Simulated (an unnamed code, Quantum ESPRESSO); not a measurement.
# MnPt (P4/mmm): electron–phonon coupling with Quantum ESPRESSO, part 3 of 6

Each step names its level of theory.

So far, highest frequency, solved or plainly interpolated (cm⁻¹): step 4 (phonons and couplings with ph.x: cold smearing of 0.2 eV) 270. The relaxed cell has a = 2.852, c = 3.525 Å (conventional setting).

## Step 5: Ground state with pw.x

Level of this step: DFT PBEsol, scalar-relativistic, plane waves, GBRV ultrasoft pseudopotentials (Quantum ESPRESSO).

ph.x needs a tightly converged ground state on the same k mesh; the cell is that of the step before.

pw.in reads:

```
&control
   calculation = 'scf'
   prefix = 'x'
   outdir = './tmp'
   pseudo_dir = './pseudo'
   tprnfor = .true.
   tstress = .true.
/
&system
   ibrav = 6
   celldm(1) = 5.39024813
   celldm(3) = 1.23573016
   nat = 2
   ntyp = 2
   ecutwfc = 30.0
   ecutrho = 240.0
   occupations = 'smearing'
   smearing = 'mv'
   degauss = 0.01469973
   nbnd = 26
   nspin = 2
   starting_magnetization(1) = 0.269
   starting_magnetization(2) = 0.028
/
&electrons
   conv_thr = 1.0d-11
   mixing_beta = 0.5
/
ATOMIC_SPECIES
 Mn     54.9380  Mn.upf
 Pt    195.0840  Pt.upf
ATOMIC_POSITIONS crystal
 Mn     0.000000000   0.000000000   0.000000000
 Pt     0.500000000   0.500000000   0.500000000
K_POINTS automatic
 8 8 6 0 0 0
```

Started as:

```console
$ OMP_NUM_THREADS=1 mpirun -n 4 pw.x -nk 4 -in pw.in > pw.x.log
```

Output:

```text
[banner, memory and clock lines left out]
Program PWSCF v.7.5

     G-vector sticks info

     bravais-lattice index     =            6
     lattice parameter (alat)  =       5.3902  a.u.
     unit-cell volume          =     193.5307 (a.u.)^3
     number of atoms/cell      =            2
     number of atomic types    =            2
     number of electrons       =        31.00
     number of Kohn-Sham states=           26
     kinetic-energy cutoff     =      30.0000  Ry
     charge density cutoff     =     240.0000  Ry
     scf convergence threshold =      1.0E-11
     mixing beta               =       0.5000
     number of iterations used =            8  plain     mixing
     Exchange-correlation= SLA  PW   PSX  PSC
                           (   1   4  10   8   0   0   0)

     celldm(1)=   5.390248  celldm(2)=   0.000000  celldm(3)=   1.235730
     celldm(4)=   0.000000  celldm(5)=   0.000000  celldm(6)=   0.000000

     crystal axes: (cart. coord. in units of alat)
               a(1) = (   1.000000   0.000000   0.000000 )
               a(2) = (   0.000000   1.000000   0.000000 )
               a(3) = (   0.000000   0.000000   1.235730 )

     reciprocal axes: (cart. coord. in units 2 pi/alat)
               b(1) = (  1.000000  0.000000  0.000000 )
               b(2) = (  0.000000  1.000000  0.000000 )
               b(3) = (  0.000000  0.000000  0.809238 )

     PseudoPot. # 1 for Mn read from file:
     ./pseudo/Mn.upf
     Pseudo is Ultrasoft + core correction, Zval = 15.0
     Using radial grid of  859 points,  6 beta functions with:
                l(1) =   0
                l(2) =   0
                l(3) =   1
                l(4) =   1
                l(5) =   2
                l(6) =   2
     Q(r) pseudized with  8 coefficients,  rinner =    0.950   0.950   0.950
                                                       0.950   0.950

     PseudoPot. # 2 for Pt read from file:
     ./pseudo/Pt.upf
     Pseudo is Ultrasoft + core correction, Zval = 16.0
     Using radial grid of  985 points,  6 beta functions with:
                l(1) =   0
                l(2) =   0
                l(3) =   1
                l(4) =   1
                l(5) =   2
                l(6) =   2
     Q(r) pseudized with  8 coefficients,  rinner =    1.300   1.300   1.300
                                                       1.300   1.300

     atomic species   valence    mass     pseudopotential
     Mn               15.00    54.93800     Mn( 1.00)
     Pt               16.00   195.08400     Pt( 1.00)

     Starting magnetic structure
     atomic species   magnetization
     Mn              0.269
     Pt              0.028

     16 Sym. Ops., with inversion, found

   Cartesian axes

     site n.     atom                  positions (alat units)
         1        Mn     tau(   1) = (   0.0000000   0.0000000   0.0000000  )
         2        Pt     tau(   2) = (   0.5000000   0.5000000   0.6178651  )

     number of k points=    60  Marzari-Vanderbilt smearing, width (Ry)=  0.0147
                       cart. coord. in units 2pi/alat
        k(    1) = (   0.0000000   0.0000000   0.0000000), wk =   0.0026042
        k(    2) = (   0.0000000   0.0000000   0.1348730), wk =   0.0052083
        k(    3) = (   0.0000000   0.0000000   0.2697461), wk =   0.0052083
        k(    4) = (   0.0000000   0.0000000  -0.4046191), wk =   0.0026042
        k(    5) = (   0.0000000   0.1250000   0.0000000), wk =   0.0104167
        k(    6) = (   0.0000000   0.1250000   0.1348730), wk =   0.0208333
        k(    7) = (   0.0000000   0.1250000   0.2697461), wk =   0.0208333
        k(    8) = (   0.0000000   0.1250000  -0.4046191), wk =   0.0104167
        k(    9) = (   0.0000000   0.2500000   0.0000000), wk =   0.0104167
        k(   10) = (   0.0000000   0.2500000   0.1348730), wk =   0.0208333
        k(   11) = (   0.0000000   0.2500000   0.2697461), wk =   0.0208333
        k(   12) = (   0.0000000   0.2500000  -0.4046191), wk =   0.0104167
        k(   13) = (   0.0000000   0.3750000   0.0000000), wk =   0.0104167
        k(   14) = (   0.0000000   0.3750000   0.1348730), wk =   0.0208333
        k(   15) = (   0.0000000   0.3750000   0.2697461), wk =   0.0208333
        k(   16) = (   0.0000000   0.3750000  -0.4046191), wk =   0.0104167
[...]
k(   53) = (   0.3750000  -0.5000000   0.0000000), wk =   0.0104167
        k(   54) = (   0.3750000  -0.5000000   0.1348730), wk =   0.0208333
        k(   55) = (   0.3750000  -0.5000000   0.2697461), wk =   0.0208333
        k(   56) = (   0.3750000  -0.5000000  -0.4046191), wk =   0.0104167
        k(   57) = (  -0.5000000  -0.5000000   0.0000000), wk =   0.0026042
        k(   58) = (  -0.5000000  -0.5000000   0.1348730), wk =   0.0052083
        k(   59) = (  -0.5000000  -0.5000000   0.2697461), wk =   0.0052083
        k(   60) = (  -0.5000000  -0.5000000  -0.4046191), wk =   0.0026042

     Dense  grid:    12153 G-vectors     FFT dimensions: (  27,  27,  36)

     Smooth grid:     4283 G-vectors     FFT dimensions: (  20,  20,  24)

     Check: negative core charge=   -0.000022
     Generating pointlists ...
     new r_m :   0.3873 (alat units)  2.0879 (a.u.) for type    1
     new r_m :   0.3873 (alat units)  2.0879 (a.u.) for type    2

     Initial potential from superposition of free atoms

     starting charge      29.9999, renormalised to      31.0000

     negative rho (up, down):  9.853E-02 9.334E-02
     Starting wfcs are   25 randomized atomic wfcs +    1 random wfcs

     Self-consistent Calculation

     iteration #  1     ecut=    30.00 Ry     beta= 0.50
     Davidson diagonalization with overlap
     ethr =  1.00E-02,  avg # of iterations =  4.8

     negative rho (up, down):  8.917E-02 8.576E-02

     total energy              =    -420.84576981 Ry
     estimated scf accuracy    <       2.35436514 Ry

     total magnetization       =     2.97 Bohr mag/cell
     absolute magnetization    =     3.01 Bohr mag/cell

     iteration #  2     ecut=    30.00 Ry     beta= 0.50
     Davidson diagonalization with overlap
     ethr =  7.59E-03,  avg # of iterations =  2.0

     negative rho (up, down):  9.073E-02 8.763E-02

     total energy              =    -421.18990118 Ry
     estimated scf accuracy    <       1.73477066 Ry

     total magnetization       =     3.76 Bohr mag/cell
     absolute magnetization    =     3.78 Bohr mag/cell

     iteration #  3     ecut=    30.00 Ry     beta= 0.50
     Davidson diagonalization with overlap
     ethr =  5.60E-03,  avg # of iterations =  1.5

     negative rho (up, down):  9.008E-02 8.711E-02

     total energy              =    -421.19213411 Ry
     estimated scf accuracy    <       3.73498972 Ry

     total magnetization       =     2.45 Bohr mag/cell
     absolute magnetization    =     2.54 Bohr mag/cell

     iteration #  4     ecut=    30.00 Ry     beta= 0.50
     Davidson diagonalization with overlap
     ethr =  5.60E-03,  avg # of iterations =  1.0

     negative rho (up, down):  8.998E-02 8.685E-02

     total energy              =    -421.63645580 Ry
     estimated scf accuracy    <       0.10615954 Ry

     total magnetization       =     4.01 Bohr mag/cell
     absolute magnetization    =     4.04 Bohr mag/cell

     iteration #  5     ecut=    30.00 Ry     beta= 0.50
     Davidson diagonalization with overlap
     ethr =  3.42E-04,  avg # of iterations =  1.4

     negative rho (up, down):  8.993E-02 8.621E-02

     total energy              =    -421.64111713 Ry
     estimated scf accuracy    <       0.02011364 Ry

     total magnetization       =     4.08 Bohr mag/cell
     absolute magnetization    =     4.12 Bohr mag/cell

     iteration #  6     ecut=    30.00 Ry     beta= 0.50
     Davidson diagonalization with overlap
     ethr =  6.49E-05,  avg # of iterations =  1.4

     negative rho (up, down):  9.023E-02 8.607E-02

     total energy              =    -421.64327559 Ry
     estimated scf accuracy    <       0.00293685 Ry

     total magnetization       =     4.21 Bohr mag/cell
     absolute magnetization    =     4.27 Bohr mag/cell

     iteration #  7     ecut=    30.00 Ry     beta= 0.50
     Davidson diagonalization with overlap
     ethr =  9.47E-06,  avg # of iterations =  2.2

     negative rho (up, down):  9.032E-02 8.606E-02

     total energy              =    -421.64356684 Ry
     estimated scf accuracy    <       0.00074404 Ry

     total magnetization       =     4.29 Bohr mag/cell
     absolute magnetization    =     4.36 Bohr mag/cell

     iteration #  8     ecut=    30.00 Ry     beta= 0.50
     Davidson diagonalization with overlap
     ethr =  2.40E-06,  avg # of iterations =  2.5

     negative rho (up, down):  9.033E-02 8.606E-02

     total energy              =    -421.64363698 Ry
     estimated scf accuracy    <       0.00003744 Ry

     total magnetization       =     4.31 Bohr mag/cell
     absolute magnetization    =     4.38 Bohr mag/cell

     iteration #  9     ecut=    30.00 Ry     beta= 0.50
     Davidson diagonalization with overlap
     ethr =  1.21E-07,  avg # of iterations =  1.5

     negative rho (up, down):  9.035E-02 8.607E-02

     total energy              =    -421.64364106 Ry
     estimated scf accuracy    <       0.00000316 Ry

     total magnetization       =     4.32 Bohr mag/cell
     absolute magnetization    =     4.38 Bohr mag/cell

     iteration # 10     ecut=    30.00 Ry     beta= 0.50
     Davidson diagonalization with overlap
     ethr =  1.02E-08,  avg # of iterations =  2.1

     negative rho (up, down):  9.035E-02 8.607E-02

     total energy              =    -421.64364196 Ry
     estimated scf accuracy    <       0.00000003 Ry

     total magnetization       =     4.32 Bohr mag/cell
     absolute magnetization    =     4.38 Bohr mag/cell

     iteration # 11     ecut=    30.00 Ry     beta= 0.50
     Davidson diagonalization with overlap
     ethr =  9.43E-11,  avg # of iterations =  3.2

     negative rho (up, down):  9.036E-02 8.607E-02

     total energy              =    -421.64364199 Ry
     estimated scf accuracy    <       0.00000003 Ry

     total magnetization       =     4.32 Bohr mag/cell
     absolute magnetization    =     4.38 Bohr mag/cell

     iteration # 12     ecut=    30.00 Ry     beta= 0.50
     Davidson diagonalization with overlap
     ethr =  9.43E-11,  avg # of iterations =  1.4

     negative rho (up, down):  9.036E-02 8.608E-02

     total energy              =    -421.64364201 Ry
     estimated scf accuracy    <          5.2E-10 Ry

     total magnetization       =     4.32 Bohr mag/cell
     absolute magnetization    =     4.38 Bohr mag/cell

     iteration # 13     ecut=    30.00 Ry     beta= 0.50
     Davidson diagonalization with overlap
     ethr =  1.69E-12,  avg # of iterations =  2.2

     negative rho (up, down):  9.036E-02 8.608E-02

     total energy              =    -421.64364201 Ry
     estimated scf accuracy    <          2.5E-11 Ry

     total magnetization       =     4.32 Bohr mag/cell
     absolute magnetization    =     4.38 Bohr mag/cell

     iteration # 14     ecut=    30.00 Ry     beta= 0.50
     Davidson diagonalization with overlap
     ethr =  1.00E-13,  avg # of iterations =  2.1

     negative rho (up, down):  9.036E-02 8.608E-02

     Magnetic moment per site  (integrated on atomic sphere of radius R)
     atom   1 (R=0.387)  charge= 13.5775  magn=  3.7478
     atom   2 (R=0.387)  charge= 13.7908  magn=  0.4502

     End of self-consistent calculation

     Number of k-points >= 100: set verbosity='high' to print the bands.

     the Fermi energy is    19.3816 ev

!    total energy              =    -421.64364201 Ry
     estimated scf accuracy    <          2.0E-12 Ry
     smearing contrib. (-TS)   =       0.00034795 Ry
     internal energy E=F+TS    =    -421.64398996 Ry

     The total energy is F=E-TS. E is the sum of the following terms:
     one-electron contribution =    -115.75023960 Ry
     hartree contribution      =      79.67474611 Ry
     xc contribution           =     -83.13696854 Ry
     ewald contribution        =    -302.43152794 Ry

     total magnetization       =     4.32 Bohr mag/cell
     absolute magnetization    =     4.38 Bohr mag/cell

     convergence has been achieved in  14 iterations

     negative rho (up, down):  9.036E-02 8.608E-02

     Forces acting on atoms (cartesian axes, Ry/au):

     atom    1 type  1   force =     0.00000000    0.00000000    0.00000000
     atom    2 type  2   force =     0.00000000    0.00000000    0.00000000

     Total force =     0.000000     Total SCF correction =     0.000000

     Computing stress (Cartesian axis) and pressure

     negative rho (up, down):  9.036E-02 8.608E-02
          total   stress  (Ry/bohr**3)                   (kbar)     P=     -169.99
  -0.00116088   0.00000000   0.00000000         -170.77        0.00        0.00
   0.00000000  -0.00116088   0.00000000            0.00     -170.77        0.00
   0.00000000   0.00000000  -0.00114496            0.00        0.00     -168.43

     XML data file, charge density, pseudopotentials, collected wavefunctions
```

This step gave:

```yaml
pressure: -17.00 GPa
magnetization: 4.32 μB
```

With these potentials, mesh and smearing the cell is at -17 GPa; at this low cutoff most of that is Pulay stress.

(Continued in part 4 of 6.)

[Logs are printed without paths, hosts, clocks, repeated set-up lines and the standing remarks that a program may print on its own settings, such as how far it seeks lower states.]

[Hosts, paths, dates, database ids (printed as entryN), source tags and the programs' standing remarks are cut or masked in the printed files.]
